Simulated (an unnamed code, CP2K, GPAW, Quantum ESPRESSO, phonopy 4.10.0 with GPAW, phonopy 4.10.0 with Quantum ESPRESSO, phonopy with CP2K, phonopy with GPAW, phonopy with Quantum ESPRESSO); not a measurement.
# Al3W (Pm-3m): modes at Γ in several programs, part 2 of 3

Aim: the zone-centre modes of Al3W (Pm-3m) from the forces on displaced atoms, in more than one program.

unnamed code; DFT PBE, scalar-relativistic, plane waves, PAW (first level; the others are named where they enter).

So far, highest optical zone-centre mode (no LO-TO term) (cm⁻¹): step 5 (reference phonons by linear response) 340.

The structure was built from a prototype and need not be the compound's stable phase.

## 7. Forces on displaced atoms, Quantum ESPRESSO PBE (own cell)

Level of this step: DFT PBE, scalar-relativistic, plane waves, JTH PAW pseudopotentials (Quantum ESPRESSO).

At the zone centre all cells move alike, so single atoms of the unit cell are moved, by 0.03 Å along the few directions that symmetry leaves unlike.

Input file forces.py:

```python
import os
import numpy as np
from ase.io import read, write
from ase.calculators.espresso import Espresso, EspressoProfile
from glob import glob

def calculator(label):
    return Espresso(profile=EspressoProfile(command='mpirun -n 2 pw.x -nk 2', pseudo_dir=os.path.abspath('pseudo')), directory=label,
                    pseudopotentials={'W': 'W.upf', 'Al': 'Al.upf'}, kpts=(10, 10, 10),
                    input_data=dict(ecutwfc=40.0, ecutrho=200.0, occupations='smearing', smearing='fd', degauss=0.00735, conv_thr=1e-10,
                                    mixing_beta=0.7, electron_maxstep=200, tprnfor=True, tstress=False))

forces = []
for name in sorted(glob('POSCAR-*')):
    atoms = read(name, format='vasp')
    atoms.calc = calculator(name.replace('POSCAR', 'disp'))
    forces.append(atoms.get_forces())
    print(name, 'energy', round(atoms.get_potential_energy(), 6), 'eV  largest force', round(float(abs(forces[-1]).max()), 5), 'eV/A', flush=True)
np.save('forces.npy', np.array(forces))
```

Input file POSCAR:

```
W  Al
 1.0000000000000000
     3.9409479999999992    0.0000000000000000    0.0000000000000000
     0.0000000000000000    3.9409479999999992    0.0000000000000000
     0.0000000000000000    0.0000000000000000    3.9409479999999992
 W   Al 
   1   3
Direct
  0.0000000000000000  0.0000000000000000  0.0000000000000000
  0.0000000000000000  0.5000000000000000  0.5000000000000000
  0.5000000000000000  0.0000000000000000  0.5000000000000000
  0.5000000000000000  0.5000000000000000  0.0000000000000000
```

Input file displace.py:

```python
import phonopy
from phonopy.interface.calculator import read_crystal_structure, write_supercells_with_displacements

cell, info = read_crystal_structure('POSCAR', interface_mode='vasp')
ph = phonopy.Phonopy(cell, supercell_matrix=[1, 1, 1], primitive_matrix='P')
ph.generate_displacements(distance=0.03)
write_supercells_with_displacements('vasp', ph.supercell, ph.supercells_with_displacements)
ph.save('phonopy_disp.yaml')
print(len(ph.supercells_with_displacements), 'displaced supercells of', len(ph.supercell), 'atoms')
```

Run with:

```
$ python displace.py
$ python forces.py
```

Output:

```text
POSCAR-001 energy -11956.008345 eV  largest force 0.23357 eV/A
POSCAR-002 energy -11956.008735 eV  largest force 0.14905 eV/A
```

The largest force components lie between 0.15 and 0.23 eV/Å.

## 8. From forces to phonons, Quantum ESPRESSO PBE (own cell)

Forces over shifts give the constants, symmetry fills in the rest, and the drift of the forces is removed so that the acoustic modes vanish at Γ.

Input file phonons.py:

```python
import numpy as np
import phonopy

ph = phonopy.load('phonopy_disp.yaml', produce_fc=False, is_nac=False)
f = np.load('forces.npy')
ph.forces = f - f.mean(axis=1, keepdims=True)
ph.produce_force_constants()
ph.symmetrize_force_constants()
ph.run_qpoints([[0, 0, 0]])
print('THz', np.round(ph.qpoints.frequencies[0], 3))
ph.set_irreps([0, 0, 0], degeneracy_tolerance=0.05)
ph.show_irreps()
```

Run with:

```
$ python phonons.py
```

Output:

```text
THz [-0.     0.     0.     5.468  5.468  5.468  8.058  8.058  8.058 10.239
 10.239 10.239]

-------------------------------
  Irreducible representations
-------------------------------
q-point: [0. 0. 0.]
Point group: m-3m
Point group at q-point: m-3m

Original rotation matrices:

     1         2         3         4         5         6
 --------  --------  --------  --------  --------  --------
  1  0  0  -1  0  0   0 -1  0   0  1  0  -1  0  0   1  0  0
  0  1  0   0 -1  0   1  0  0  -1  0  0   0 -1  0   0  1  0
  0  0  1   0  0 -1   0  0  1   0  0 -1   0  0  1   0  0 -1

     7         8         9        10        11        12
 --------  --------  --------  --------  --------  --------
  0  1  0   0 -1  0   1  0  0  -1  0  0   0 -1  0   0  1  0
 -1  0  0   1  0  0   0 -1  0   0  1  0  -1  0  0   1  0  0
  0  0  1   0  0 -1   0  0 -1   0  0  1   0  0 -1   0  0  1

    13        14        15        16        17        18
 --------  --------  --------  --------  --------  --------
 -1  0  0   1  0  0   0  1  0   0 -1  0   0  0  1   0  0 -1
  0  1  0   0 -1  0   1  0  0  -1  0  0   1  0  0  -1  0  0
  0  0 -1   0  0  1   0  0 -1   0  0  1   0  1  0   0 -1  0

    19        20        21        22        23        24
 --------  --------  --------  --------  --------  --------
  0  0  1   0  0 -1   0  0  1   0  0 -1   0  0  1   0  0 -1
  0 -1  0   0  1  0  -1  0  0   1  0  0   0  1  0   0 -1  0
  1  0  0  -1  0  0   0 -1  0   0  1  0  -1  0  0   1  0  0

    25        26        27        28        29        30
 --------  --------  --------  --------  --------  --------
  0  0 -1   0  0  1   0  0 -1   0  0  1   0  0 -1   0  0  1
  1  0  0  -1  0  0   0 -1  0   0  1  0  -1  0  0   1  0  0
  0 -1  0   0  1  0  -1  0  0   1  0  0   0  1  0   0 -1  0

    31        32        33        34        35        36
 --------  --------  --------  --------  --------  --------
  0  0 -1   0  0  1   0  1  0   0 -1  0   1  0  0  -1  0  0
[...]
37        38        39        40        41        42
 --------  --------  --------  --------  --------  --------
[...]
43        44        45        46        47        48
 --------  --------  --------  --------  --------  --------
[...]
Transformation matrix:

 1.000  0.000  0.000
 0.000  1.000  0.000
 0.000  0.000  1.000

Rotation matrices after transformation matrix:

     E         i        C4        S4       C4^2       sgh
 --------  --------  --------  --------  --------  --------
[...]
C4        S4       C4^2       sgh       C2        sgd
 --------  --------  --------  --------  --------  --------
[...]
C4^2       sgh       C2        sgd       C3        S6
 --------  --------  --------  --------  --------  --------
[...]
C2        sgd       C3        S6        C4        S4
 --------  --------  --------  --------  --------  --------
[...]
C3        S6        C2        sgd       C3        S6
 --------  --------  --------  --------  --------  --------
[...]
C4        S4        C3        S6        C4        S4
 --------  --------  --------  --------  --------  --------
[...]
0  1  0   0 -1  0   0  0  1   0  0 -1   0  0  1   0  0 -1
  1  0  0  -1  0  0   1  0  0  -1  0  0   0 -1  0   0  1  0

    C3        S6        C2        sgd       C3        S6
 --------  --------  --------  --------  --------  --------
  0 -1  0   0  1  0  -1  0  0   1  0  0   0 -1  0   0  1  0
  0  0  1   0  0 -1   0  0  1   0  0 -1   0  0 -1   0  0  1
 -1  0  0   1  0  0   0  1  0   0 -1  0   1  0  0  -1  0  0

    C2        sgd       C3        S6        C4        S4
 --------  --------  --------  --------  --------  --------
 -1  0  0   1  0  0   0  1  0   0 -1  0   1  0  0  -1  0  0
  0  0 -1   0  0  1   0  0 -1   0  0  1   0  0 -1   0  0  1
  0 -1  0   0  1  0  -1  0  0   1  0  0   0  1  0   0 -1  0

Character table:

  1 (  -0.000): T1u
    ( 3,   0.0) ( 3, 180.0) ( 1,   0.0) ( 1, 180.0) ( 1, 180.0) ( 1,   0.0)
    ( 1,   0.0) ( 1, 180.0) ( 1, 180.0) ( 1,   0.0) ( 1, 180.0) ( 1,   0.0)
    ( 1, 180.0) ( 1,   0.0) ( 1, 180.0) ( 1,   0.0) ( 0,   0.0) ( 0,   0.0)
    ( 1, 180.0) ( 1,   0.0) ( 0,   0.0) ( 0,   0.0) ( 1,   0.0) ( 1, 180.0)
    ( 0,   0.0) ( 0,   0.0) ( 1, 180.0) ( 1,   0.0) ( 0,   0.0) ( 0,   0.0)
    ( 1,   0.0) ( 1, 180.0) ( 0,   0.0) ( 0,   0.0) ( 1,   0.0) ( 1, 180.0)
    ( 0,   0.0) ( 0,   0.0) ( 1, 180.0) ( 1,   0.0) ( 0,   0.0) ( 0,   0.0)
    ( 1, 180.0) ( 1,   0.0) ( 0,   0.0) ( 0,   0.0) ( 1,   0.0) ( 1, 180.0)

  4 (   5.468): T1u
    ( 3,   0.0) ( 3, 180.0) ( 1,   0.0) ( 1, 180.0) ( 1, 180.0) ( 1,   0.0)
    ( 1,   0.0) ( 1, 180.0) ( 1, 180.0) ( 1,   0.0) ( 1, 180.0) ( 1,   0.0)
    ( 1, 180.0) ( 1,   0.0) ( 1, 180.0) ( 1,   0.0) ( 0,   0.0) ( 0,   0.0)
    ( 1, 180.0) ( 1,   0.0) ( 0,   0.0) ( 0,   0.0) ( 1,   0.0) ( 1, 180.0)
    ( 0,   0.0) ( 0,   0.0) ( 1, 180.0) ( 1,   0.0) ( 0,   0.0) ( 0,   0.0)
    ( 1,   0.0) ( 1, 180.0) ( 0,   0.0) ( 0,   0.0) ( 1,   0.0) ( 1, 180.0)
    ( 0,   0.0) ( 0,   0.0) ( 1, 180.0) ( 1,   0.0) ( 0,   0.0) ( 0,   0.0)
    ( 1, 180.0) ( 1,   0.0) ( 0,   0.0) ( 0,   0.0) ( 1,   0.0) ( 1, 180.0)

  7 (   8.058): T2u
[...]
10 (  10.239): T1u
    ( 3,   0.0) ( 3, 180.0) ( 1,   0.0) ( 1, 180.0) ( 1, 180.0) ( 1,   0.0)
    ( 1,   0.0) ( 1, 180.0) ( 1, 180.0) ( 1,   0.0) ( 1, 180.0) ( 1,   0.0)
    ( 1, 180.0) ( 1,   0.0) ( 1, 180.0) ( 1,   0.0) ( 0,   0.0) ( 0,   0.0)
    ( 1, 180.0) ( 1,   0.0) ( 0,   0.0) ( 0,   0.0) ( 1,   0.0) ( 1, 180.0)
    ( 0,   0.0) ( 0,   0.0) ( 1, 180.0) ( 1,   0.0) ( 0,   0.0) ( 0,   0.0)
    ( 1,   0.0) ( 1, 180.0) ( 0,   0.0) ( 0,   0.0) ( 1,   0.0) ( 1, 180.0)
    ( 0,   0.0) ( 0,   0.0) ( 1, 180.0) ( 1,   0.0) ( 0,   0.0) ( 0,   0.0)
    ( 1, 180.0) ( 1,   0.0) ( 0,   0.0) ( 0,   0.0) ( 1,   0.0) ( 1, 180.0)
```

Worked out from the results:

| Property | Result |
| --- | --- |
| highest optical zone-centre mode (no LO-TO term) | 341.5 cm⁻¹ |
| lowest optical zone-centre mode | 182.4 cm⁻¹ |

No LO-TO term; unit eigenvectors of the mass-weighted matrix. The modes at Γ (shares of kinetic energy by element, %):

| mode | frequency (cm⁻¹) | symmetry | W % | Al % |
| --- | --- | --- | --- | --- |
| 1 | 0.0 | T1u | 69 | 31 |
| 2 | 0.0 | T1u | 69 | 31 |
| 3 | 0.0 | T1u | 69 | 31 |
| 4 | 182.4 | T1u | 29 | 71 |
| 5 | 182.4 | T1u | 29 | 71 |
| 6 | 182.4 | T1u | 29 | 71 |
| 7 | 268.8 | T2u | 0 | 100 |
| 8 | 268.8 | T2u | 0 | 100 |
| 9 | 268.8 | T2u | 0 | 100 |
| 10 | 341.5 | T1u | 2 | 98 |
| 11 | 341.5 | T1u | 2 | 98 |
| 12 | 341.5 | T1u | 2 | 98 |

The highest optical mode goes from 340.1 cm⁻¹ in the first level to 341.5 cm⁻¹ in its own cell, of the same volume.

## 9. Side by side: unnamed-code PBE and Quantum ESPRESSO PBE JTH PAW 40 (own cell)

Modes are matched by rank at each shared wavevector, so modes of unlike symmetry can be paired where their order differs.

Numbers from this step:

- root-mean-square difference: 1.37 cm⁻¹
- largest difference: 1.54 cm⁻¹

Mode numbers are those of the first run; the acoustic modes at Γ are left out. Frequencies side by side, by row:

| q (reciprocal lattice) | mode | unnamed-code PBE (cm⁻¹) | Quantum ESPRESSO PBE JTH PAW 40 (own cell) (cm⁻¹) |
| --- | --- | --- | --- |
| 0 0 0 | 4 | 181.3 | 182.4 |
| 0 0 0 | 5 | 181.3 | 182.4 |
| 0 0 0 | 6 | 181.3 | 182.4 |
| 0 0 0 | 7 | 267.2 | 268.8 |
| 0 0 0 | 8 | 267.2 | 268.8 |
| 0 0 0 | 9 | 267.2 | 268.8 |
| 0 0 0 | 10 | 340.1 | 341.5 |
| 0 0 0 | 11 | 340.1 | 341.5 |
| 0 0 0 | 12 | 340.1 | 341.5 |

The largest difference on the solved modes is 1.54 cm⁻¹, 0.45 % of the first level's highest frequency.

## 10. Forces on displaced atoms, GPAW PBE

Plane waves don't move with the atoms and converge with the cutoff; the PAW setups add fixed atomic parts.

This step: DFT PBE, scalar-relativistic, plane waves, GPAW PAW setups (GPAW 26.7.0).

Input file forces.py:

```python
import os
import numpy as np
from ase.io import read, write
from gpaw import GPAW, PW, FermiDirac
from glob import glob
from ase.parallel import parprint, world

def calculator(label):
    return GPAW(mode=PW(600), xc='PBE', kpts={'size': (10, 10, 10), 'gamma': True}, occupations=FermiDirac(0.1),
                convergence={'forces': 1e-4, 'density': 1e-7}, maxiter=200, txt=label + '.txt')

forces = []
for name in sorted(glob('POSCAR-*')):
    atoms = read(name, format='vasp')
    atoms.calc = calculator(name.replace('POSCAR', 'disp'))
    forces.append(atoms.get_forces())
    parprint(name, 'energy', round(atoms.get_potential_energy(), 6), 'eV  largest force', round(float(abs(forces[-1]).max()), 5), 'eV/A', flush=True)
if world.rank == 0:
    np.save('forces.npy', np.array(forces))
```

Input file POSCAR:

```
W  Al
 1.0000000000000000
     3.9414865918087094    0.0000000000000000    0.0000000000000000
     0.0000000000000000    3.9414865918087094    0.0000000000000000
     0.0000000000000000    0.0000000000000000    3.9414865918087094
 W   Al 
   1   3
Direct
 -0.0000000000000000  0.0000000000000000 -0.0000000000000000
  0.0000000000000000  0.5000000000000000  0.5000000000000000
  0.5000000000000000 -0.0000000000000000  0.5000000000000000
  0.5000000000000000  0.5000000000000000  0.0000000000000000
```

displace.py is that of step 7.

Run with:

```
$ python displace.py
$ mpirun -n 2 gpaw python forces.py
```

Output:

```text
POSCAR-001 energy -22.507789 eV  largest force 0.23369 eV/A
POSCAR-002 energy -22.508171 eV  largest force 0.14908 eV/A
```

The largest force components lie between 0.15 and 0.23 eV/Å.

## 11. From forces to phonons, GPAW PBE

phonons.py is that of step 8.

Run with:

```
$ python phonons.py
```

Output:

```text
THz [-0.    -0.     0.     5.468  5.468  5.468  8.043  8.043  8.043 10.256
 10.256 10.256]

-------------------------------
  Irreducible representations
-------------------------------
q-point: [0. 0. 0.]
Point group: m-3m
Point group at q-point: m-3m

Original rotation matrices:

     1         2         3         4         5         6
 --------  --------  --------  --------  --------  --------
  1  0  0  -1  0  0   0 -1  0   0  1  0  -1  0  0   1  0  0
  0  1  0   0 -1  0   1  0  0  -1  0  0   0 -1  0   0  1  0
  0  0  1   0  0 -1   0  0  1   0  0 -1   0  0  1   0  0 -1

     7         8         9        10        11        12
 --------  --------  --------  --------  --------  --------
  0  1  0   0 -1  0   1  0  0  -1  0  0   0 -1  0   0  1  0
 -1  0  0   1  0  0   0 -1  0   0  1  0  -1  0  0   1  0  0
  0  0  1   0  0 -1   0  0 -1   0  0  1   0  0 -1   0  0  1

    13        14        15        16        17        18
 --------  --------  --------  --------  --------  --------
 -1  0  0   1  0  0   0  1  0   0 -1  0   0  0  1   0  0 -1
  0  1  0   0 -1  0   1  0  0  -1  0  0   1  0  0  -1  0  0
  0  0 -1   0  0  1   0  0 -1   0  0  1   0  1  0   0 -1  0

    19        20        21        22        23        24
 --------  --------  --------  --------  --------  --------
  0  0  1   0  0 -1   0  0  1   0  0 -1   0  0  1   0  0 -1
  0 -1  0   0  1  0  -1  0  0   1  0  0   0  1  0   0 -1  0
  1  0  0  -1  0  0   0 -1  0   0  1  0  -1  0  0   1  0  0

    25        26        27        28        29        30
 --------  --------  --------  --------  --------  --------
  0  0 -1   0  0  1   0  0 -1   0  0  1   0  0 -1   0  0  1
  1  0  0  -1  0  0   0 -1  0   0  1  0  -1  0  0   1  0  0
  0 -1  0   0  1  0  -1  0  0   1  0  0   0  1  0   0 -1  0

    31        32        33        34        35        36
 --------  --------  --------  --------  --------  --------
  0  0 -1   0  0  1   0  1  0   0 -1  0   1  0  0  -1  0  0
[...]
37        38        39        40        41        42
 --------  --------  --------  --------  --------  --------
[...]
43        44        45        46        47        48
 --------  --------  --------  --------  --------  --------
[...]
Transformation matrix:

 1.000  0.000  0.000
 0.000  1.000  0.000
 0.000  0.000  1.000

Rotation matrices after transformation matrix:

     E         i        C4        S4       C4^2       sgh
 --------  --------  --------  --------  --------  --------
[...]
C4        S4       C4^2       sgh       C2        sgd
 --------  --------  --------  --------  --------  --------
[...]
C4^2       sgh       C2        sgd       C3        S6
 --------  --------  --------  --------  --------  --------
[...]
C2        sgd       C3        S6        C4        S4
 --------  --------  --------  --------  --------  --------
[...]
C3        S6        C2        sgd       C3        S6
 --------  --------  --------  --------  --------  --------
[...]
C4        S4        C3        S6        C4        S4
 --------  --------  --------  --------  --------  --------
[...]
0  1  0   0 -1  0   0  0  1   0  0 -1   0  0  1   0  0 -1
  1  0  0  -1  0  0   1  0  0  -1  0  0   0 -1  0   0  1  0

    C3        S6        C2        sgd       C3        S6
 --------  --------  --------  --------  --------  --------
  0 -1  0   0  1  0  -1  0  0   1  0  0   0 -1  0   0  1  0
  0  0  1   0  0 -1   0  0  1   0  0 -1   0  0 -1   0  0  1
 -1  0  0   1  0  0   0  1  0   0 -1  0   1  0  0  -1  0  0

    C2        sgd       C3        S6        C4        S4
 --------  --------  --------  --------  --------  --------
 -1  0  0   1  0  0   0  1  0   0 -1  0   1  0  0  -1  0  0
  0  0 -1   0  0  1   0  0 -1   0  0  1   0  0 -1   0  0  1
  0 -1  0   0  1  0  -1  0  0   1  0  0   0  1  0   0 -1  0

Character table:

  1 (  -0.000): T1u
    ( 3,   0.0) ( 3, 180.0) ( 1,   0.0) ( 1, 180.0) ( 1, 180.0) ( 1,   0.0)
    ( 1,   0.0) ( 1, 180.0) ( 1, 180.0) ( 1,   0.0) ( 1, 180.0) ( 1,   0.0)
    ( 1, 180.0) ( 1,   0.0) ( 1, 180.0) ( 1,   0.0) ( 0,   0.0) ( 0,   0.0)
    ( 1, 180.0) ( 1,   0.0) ( 0,   0.0) ( 0,   0.0) ( 1,   0.0) ( 1, 180.0)
    ( 0,   0.0) ( 0,   0.0) ( 1, 180.0) ( 1,   0.0) ( 0,   0.0) ( 0,   0.0)
    ( 1,   0.0) ( 1, 180.0) ( 0,   0.0) ( 0,   0.0) ( 1,   0.0) ( 1, 180.0)
    ( 0,   0.0) ( 0,   0.0) ( 1, 180.0) ( 1,   0.0) ( 0,   0.0) ( 0,   0.0)
    ( 1, 180.0) ( 1,   0.0) ( 0,   0.0) ( 0,   0.0) ( 1,   0.0) ( 1, 180.0)

  4 (   5.468): T1u
    ( 3,   0.0) ( 3, 180.0) ( 1,   0.0) ( 1, 180.0) ( 1, 180.0) ( 1,   0.0)
    ( 1,   0.0) ( 1, 180.0) ( 1, 180.0) ( 1,   0.0) ( 1, 180.0) ( 1,   0.0)
    ( 1, 180.0) ( 1,   0.0) ( 1, 180.0) ( 1,   0.0) ( 0,   0.0) ( 0,   0.0)
    ( 1, 180.0) ( 1,   0.0) ( 0,   0.0) ( 0,   0.0) ( 1,   0.0) ( 1, 180.0)
    ( 0,   0.0) ( 0,   0.0) ( 1, 180.0) ( 1,   0.0) ( 0,   0.0) ( 0,   0.0)
    ( 1,   0.0) ( 1, 180.0) ( 0,   0.0) ( 0,   0.0) ( 1,   0.0) ( 1, 180.0)
    ( 0,   0.0) ( 0,   0.0) ( 1, 180.0) ( 1,   0.0) ( 0,   0.0) ( 0,   0.0)
    ( 1, 180.0) ( 1,   0.0) ( 0,   0.0) ( 0,   0.0) ( 1,   0.0) ( 1, 180.0)

  7 (   8.043): T2u
[...]
10 (  10.256): T1u
    ( 3,   0.0) ( 3, 180.0) ( 1,   0.0) ( 1, 180.0) ( 1, 180.0) ( 1,   0.0)
    ( 1,   0.0) ( 1, 180.0) ( 1, 180.0) ( 1,   0.0) ( 1, 180.0) ( 1,   0.0)
    ( 1, 180.0) ( 1,   0.0) ( 1, 180.0) ( 1,   0.0) ( 0,   0.0) ( 0,   0.0)
    ( 1, 180.0) ( 1,   0.0) ( 0,   0.0) ( 0,   0.0) ( 1,   0.0) ( 1, 180.0)
    ( 0,   0.0) ( 0,   0.0) ( 1, 180.0) ( 1,   0.0) ( 0,   0.0) ( 0,   0.0)
    ( 1,   0.0) ( 1, 180.0) ( 0,   0.0) ( 0,   0.0) ( 1,   0.0) ( 1, 180.0)
    ( 0,   0.0) ( 0,   0.0) ( 1, 180.0) ( 1,   0.0) ( 0,   0.0) ( 0,   0.0)
    ( 1, 180.0) ( 1,   0.0) ( 0,   0.0) ( 0,   0.0) ( 1,   0.0) ( 1, 180.0)
```

Worked out from the results:

```
highest optical zone-centre mode (no LO-TO term) : 342.1 cm⁻¹
```

No LO-TO term; unit eigenvectors of the mass-weighted matrix. The modes at Γ (shares of kinetic energy by element, %):

| mode | frequency (cm⁻¹) | symmetry | W % | Al % |
| --- | --- | --- | --- | --- |
| 1 | 0.0 | T1u | 69 | 31 |
| 2 | 0.0 | T1u | 69 | 31 |
| 3 | 0.0 | T1u | 69 | 31 |
| 4 | 182.4 | T1u | 29 | 71 |
| 5 | 182.4 | T1u | 29 | 71 |
| 6 | 182.4 | T1u | 29 | 71 |
| 7 | 268.3 | T2u | 0 | 100 |
| 8 | 268.3 | T2u | 0 | 100 |
| 9 | 268.3 | T2u | 0 | 100 |
| 10 | 342.1 | T1u | 2 | 98 |
| 11 | 342.1 | T1u | 2 | 98 |
| 12 | 342.1 | T1u | 2 | 98 |

The highest optical mode goes from 340.1 cm⁻¹ in the first level to 342.1 cm⁻¹ in the same cell.

## 12. The two compared: unnamed-code PBE and GPAW PBE 600

Modes are paired by rank here, not by symmetry.

Numbers from this step:

| Property | Result |
| --- | --- |
| root-mean-square difference | 1.45 cm⁻¹ |
| largest difference | 2.02 cm⁻¹ |

Mode numbers are those of the first run; the acoustic modes at Γ are left out. Frequencies side by side, by row:

| q (reciprocal lattice) | mode | unnamed-code PBE (cm⁻¹) | GPAW PBE 600 (cm⁻¹) |
| --- | --- | --- | --- |
| 0 0 0 | 4 | 181.3 | 182.4 |
| 0 0 0 | 5 | 181.3 | 182.4 |
| 0 0 0 | 6 | 181.3 | 182.4 |
| 0 0 0 | 7 | 267.2 | 268.3 |
| 0 0 0 | 8 | 267.2 | 268.3 |
| 0 0 0 | 9 | 267.2 | 268.3 |
| 0 0 0 | 10 | 340.1 | 342.1 |
| 0 0 0 | 11 | 340.1 | 342.1 |
| 0 0 0 | 12 | 340.1 | 342.1 |

The largest difference on the solved modes is 2.0 cm⁻¹, 0.59 % of the first level's highest frequency.

## 13. Displaced cells, CP2K PBE DZVP-MOLOPT-SR-GTH

Gaussian orbitals (DZVP-MOLOPT-SR-GTH) carry the states and a plane-wave grid the density; both limit the forces.

This step: DFT PBE, Gaussian and plane waves, DZVP-MOLOPT-SR-GTH basis, GTH pseudopotentials (CP2K 2026.2).

Input file forces.py:

```python
import os
import numpy as np
from ase.io import read, write
from ase.units import Rydberg
from ase.calculators.cp2k import CP2K
from glob import glob

INP = '''&FORCE_EVAL
 &DFT
  &XC
   &XC_FUNCTIONAL PBE
   &END
  &END
  &MGRID
   REL_CUTOFF 60
  &END
  &QS
   EPS_DEFAULT 1E-12
  &END
  &KPOINTS
   SCHEME MONKHORST-PACK 10 10 10
   GAMMA_CENTERED T
  &END
  &SCF
   EPS_SCF 2E-8
   SCF_GUESS ATOMIC
   ADDED_MOS 8
   &DIAGONALIZATION
   &END
   &MIXING
    METHOD BROYDEN_MIXING
    ALPHA 0.2
    NBUFFER 10
   &END
   &SMEAR
    METHOD FERMI_DIRAC
    ELECTRONIC_TEMPERATURE 1160
   &END
  &END
 &END
&END'''

def calculator(label):
    return CP2K(command='mpirun -n 2 cp2k.psmp -s', label=label, xc=None, basis_set='DZVP-MOLOPT-SR-GTH', basis_set_file='BASIS_MOLOPT',
                potential_file='GTH_POTENTIALS', pseudo_potential='GTH-PBE', cutoff=400 * Rydberg, max_scf=200,
                stress_tensor=False, print_level='MEDIUM', inp=INP)

forces = []
for name in sorted(glob('POSCAR-*')):
    atoms = read(name, format='vasp')
    atoms.calc = calculator(name.replace('POSCAR', 'disp'))
    forces.append(atoms.get_forces())
    print(name, 'energy', round(atoms.get_potential_energy(), 6), 'eV  largest force', round(float(abs(forces[-1]).max()), 5), 'eV/A', flush=True)
    atoms.calc.close()
np.save('forces.npy', np.array(forces))
```

POSCAR is that of step 10.

displace.py is that of step 10.

Run with:

```
$ python displace.py
$ python forces.py
```

Output:

```text
POSCAR-001 energy -2025.943627 eV  largest force 0.22423 eV/A
POSCAR-002 energy -2025.944003 eV  largest force 0.14204 eV/A
```

The largest force components lie between 0.14 and 0.22 eV/Å.

[end of part 2 of 3]

[Host names and launcher messages were left out of these logs when they were recorded.]

[Logs are printed without paths, hosts, clocks, repeated set-up lines and the standing remarks that a program may print on its own settings, such as how far it seeks lower states.]

[Hosts, paths, dates, database ids (printed as entryN), source tags and the programs' standing remarks are cut or masked in the printed files.]

[This study's Quantum ESPRESSO runs used version 7.5.]
